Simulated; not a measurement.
# Pt(111) / 4 layers Al(111) / Pt(111): conductance against the set of pseudopotentials, part 2 of 2

Wanted: the least effort in the set of pseudopotentials that serves for the transmission of Pt(111) / 4 layers Al(111) / Pt(111).

unnamed code; plane-wave DFT, PBE, JTH PAW files; ballistic transport by layer matching (Landauer), zero bias (the session's first sound run).

So far, transmission per spin nearest the Fermi level: step 2 (rung 1, PBE JTH) 0.656; step 3 (PBE norm-conserving, cutoff 1142.88 eV) 0.662. Also lead conductance per cell (G₀): step 2 1.70; step 3 1.71.

### Step 4. Rung 3, cutoff 1142.88 eV

This rung of a ladder sets the set of pseudopotentials to nc-standard, with a cutoff of 1142.88 eV.

This step: plane-wave DFT, PBE, norm-conserving files (standard); ballistic transport by layer matching (Landauer), zero bias.

input.yaml

```yaml
crystal:
  lattice:
    - [2.7731313745, 0.0, 0.0]
    - [-1.3865656872, 2.4016022183, 0.0]
    - [0.0, 0.0, 28.0735824824]
  atoms:
    - { symbol: Pt, position: [0.0, 0.0, 0.0403270991] }
    - { symbol: Pt, position: [0.3333333333, 0.6666666667, 0.1209812973] }
    - { symbol: Pt, position: [0.6666666667, 0.3333333333, 0.2016354955] }
    - { symbol: Pt, position: [0.0, 0.0, 0.2822896937] }
    - { symbol: Al, position: [0.3333333333, 0.6666666667, 0.3669625946] }
    - { symbol: Al, position: [0.6666666667, 0.3333333333, 0.4556541982] }
    - { symbol: Al, position: [0.0, 0.0, 0.5443458018] }
    - { symbol: Al, position: [0.3333333333, 0.6666666667, 0.6330374054] }
    - { symbol: Pt, position: [0.6666666667, 0.3333333333, 0.7177103063] }
    - { symbol: Pt, position: [0.0, 0.0, 0.7983645045] }
    - { symbol: Pt, position: [0.3333333333, 0.6666666667, 0.8790187027] }
    - { symbol: Pt, position: [0.6666666667, 0.3333333333, 0.9596729009] }
kpoints:
  mp_grid: { grid: [13, 13, 1] }
hamiltonian:
  xc: pbe
  pseudopotentials: { kind: nc, accuracy: standard }
scf:
  occupations: { method: fermi_dirac, width: 0.1 }
output:
  transmission:
    leads: [[0, 1]]
    kmesh: [20, 20]
    e_range: [-0.27, 0.27]
    de: 0.036
```

Started as:

```bash
$ dft run input.yaml --threads 4 --pin off --max-ram 8192MiB --backend cpu --events-out ev --progress --plain --runs-dir out
```

Numbers of over 12 decimals in the logs are rounded to 6 here.

Log:

```text
[...]
Crystal: 12 atoms, lattice volume = 186.969 Å³
Basis set: ecut = 1142.878222 eV, 16445 PW (Γ)
Bands: 94, of which v1, the nominal top of the filled ones, is band 78 counted from 1 (77 counted from 0)
Symmetry: 12 space group operations
[...]
k-points: 21 of 169
[...]
--- Transmission ---
  basis      : 163 plane waves across, 68 finite elements along
  points     : 44, standing for a mesh of 20 x 20
[...]
filled         : 6.4 meV over the level at which it is neutral
    channels       : 1.662500e0 a spin
[...]
slowest decay  : 0.1363 /Å at (0.3500, 0.3000)
  junction   : crystal 0 to crystal 0, -0.00 to 25.81 Å
    transmission   : 6.483731e-1 a spin
[...]
resistance     : 8.0822e-4 Ω µm² beyond half of each lead's own
[key lines of the parts left out:]
SCF converged after 13 iterations
Free energy (F): -28682.088112 eV
Fermi energy:    17.986643 eV
```

Wall time 6.1 min (4 threads of Arm Neoverse V1, shared host); peak memory 2.3 GiB.

Numbers from this step:

```
free energy                                                                : -28682.0881 eV
energy at zero smearing                                                    : -28681.8521 eV
Fermi energy                                                               : 17.99 eV
lead conductance per cell                                                  : 1.710 G₀
junction conductance per cell                                              : 0.6562 G₀
estimated errors of the junction's conductance                             : 0.2, 1.2, 11.4, 5.4, 0.3 % (energy step, band edges, k-mesh, leads' steps, distance from neutral)
area resistance that the stack adds (contact term taken off, spin by spin) : 0.8082 fΩ m²
```

The conductance of the junction is 7.6e14 S/m², 0.010 % over the 7.6e14 S/m² of the last finished run, within the error estimates, leads' steps apart, of 11 and 11 %.

### Step 5. Rung 4, cutoff 900 eV

This rung of a ladder sets the set of pseudopotentials to dft, with a cutoff of 900 eV.

This step: plane-wave DFT, PBE, PAW files; ballistic transport by layer matching (Landauer), zero bias.

Changes to input.yaml since step 4:

```diff
@@ -22,3 +22,3 @@
   xc: pbe
-  pseudopotentials: { kind: nc, accuracy: standard }
+  pseudopotentials: { kind: paw, source: dft }
 scf:
```

Log:

```text
[...]
Crystal: 12 atoms, lattice volume = 186.969 Å³
Basis set: ecut = 900 eV, 11465 PW (Γ)
Bands: 113, of which v1, the nominal top of the filled ones, is band 94 counted from 1 (93 counted from 0)
Symmetry: 12 space group operations
[...]
k-points: 21 of 169
[...]
--- Transmission ---
  basis      : 121 plane waves across, 66 finite elements along
  points     : 44, standing for a mesh of 20 x 20
[...]
filled         : 6.8 meV over the level at which it is neutral
    channels       : 1.662500e0 a spin
[...]
slowest decay  : 0.1361 /Å at (0.3500, 0.3000)
  junction   : crystal 0 to crystal 0, -0.00 to 25.81 Å
    transmission   : 6.476257e-1 a spin
[...]
resistance     : 8.0716e-4 Ω µm² beyond half of each lead's own
[key lines of the parts left out:]
SCF converged after 11 iterations
Free energy (F): -110141.922327 eV
Fermi energy:    18.663427 eV
```

The job ended after 3.4 min (4 threads; peak memory 1.9 GiB; 12 min of CPU time).

Numbers from this step:

```
free energy                                                                : -110141.9223 eV
energy at zero smearing                                                    : -110141.6868 eV
Fermi energy                                                               : 18.66 eV
lead conductance per cell                                                  : 1.707 G₀
estimated errors of the junction's conductance                             : 0.3, 0.8, 11.4, 5.8, 0.3 % (energy step, band edges, k-mesh, leads' steps, distance from neutral)
area resistance that the stack adds (contact term taken off, spin by spin) : 0.8072 fΩ m²
```

Per spin. Table of transmission, zone mean by energy, zero at the Fermi level:

```csv
energy (eV),"transmission, zone mean"
-0.270,0.633
-0.234,0.668
-0.198,0.669
-0.162,0.682
-0.126,0.671
-0.090,0.684
-0.054,0.667
-0.018,0.661
0.018,0.648
0.054,0.637
0.090,0.634
0.126,0.633
0.162,0.629
0.198,0.628
0.234,0.659
0.270,0.661
```

The conductance of the junction is 7.6e14 S/m², 0.0026 % under the 7.6e14 S/m² of the last finished run, within the error estimates, leads' steps apart, of 11 and 11 %.

### Step 6. All levels side by side

Times are for 4 threads of Arm Neoverse V1, shared host. The series side by side:

```csv
no.,rung,conductance of the junction (S/m²),"area resistance that the stack adds (contact term taken off, spin by spin) (fΩ m²)",time,memory (GiB)
1,jth,7.61e14,0.8072,1.7 min,1.1
2,nc-default,7.63e14,0.8080,6.3 min,2.3
3,nc-standard,7.63e14,0.8082,6.1 min,2.3
4,dft,7.63e14,0.8072,3.4 min,1.9
```

The runs together. Transmission, zone mean against energy, zero at the Fermi level:

```csv
energy (eV),jth,nc-default,nc-standard,dft
-0.270,0.636,0.636,0.632,0.633
-0.234,0.670,0.670,0.669,0.668
-0.198,0.665,0.671,0.669,0.669
-0.162,0.676,0.683,0.681,0.682
-0.126,0.672,0.673,0.672,0.671
-0.090,0.682,0.688,0.689,0.684
-0.054,0.677,0.672,0.665,0.667
-0.018,0.656,0.662,0.663,0.661
0.018,0.646,0.649,0.648,0.648
0.054,0.623,0.636,0.638,0.637
0.090,0.632,0.634,0.634,0.634
0.126,0.631,0.633,0.633,0.633
0.162,0.626,0.629,0.629,0.629
0.198,0.617,0.623,0.630,0.628
0.234,0.658,0.659,0.660,0.659
0.270,0.661,0.661,0.661,0.661
```

### Step 7. Results

```yaml
conductance_set_of_pseudopotentials_jth: 0.7610×10¹⁵ S/m²
conductance_set_of_pseudopotentials_nc_default: 0.7633×10¹⁵ S/m²
conductance_set_of_pseudopotentials_nc_standard: 0.7634×10¹⁵ S/m²
conductance_set_of_pseudopotentials_dft: 0.7634×10¹⁵ S/m²
```

What this shows: Over the ladder the conductance spans 0.32 %. The choices span 0.32 % in the conductance and a factor of 3.8 in time; none of them is the reference. Spin-orbit coupling is left out, which matters for Pt. The program's error estimate for the conductance, leads' steps apart, is near 12 %. The program's estimate of the error from the leads' steps alone runs to 41 %, although the steps are small; only longer leads would test it. Al(111) is compressed by 3.1 % in plane to fit Pt(111), at its own atomic volume.

[Logs are printed without paths, hosts, clocks, repeated set-up lines and the standing remarks that a program may print on its own settings, such as how far it seeks lower states.]

[Hosts, paths, dates, database ids (printed as entryN), source tags and the programs' standing remarks are cut or masked in the printed files.]
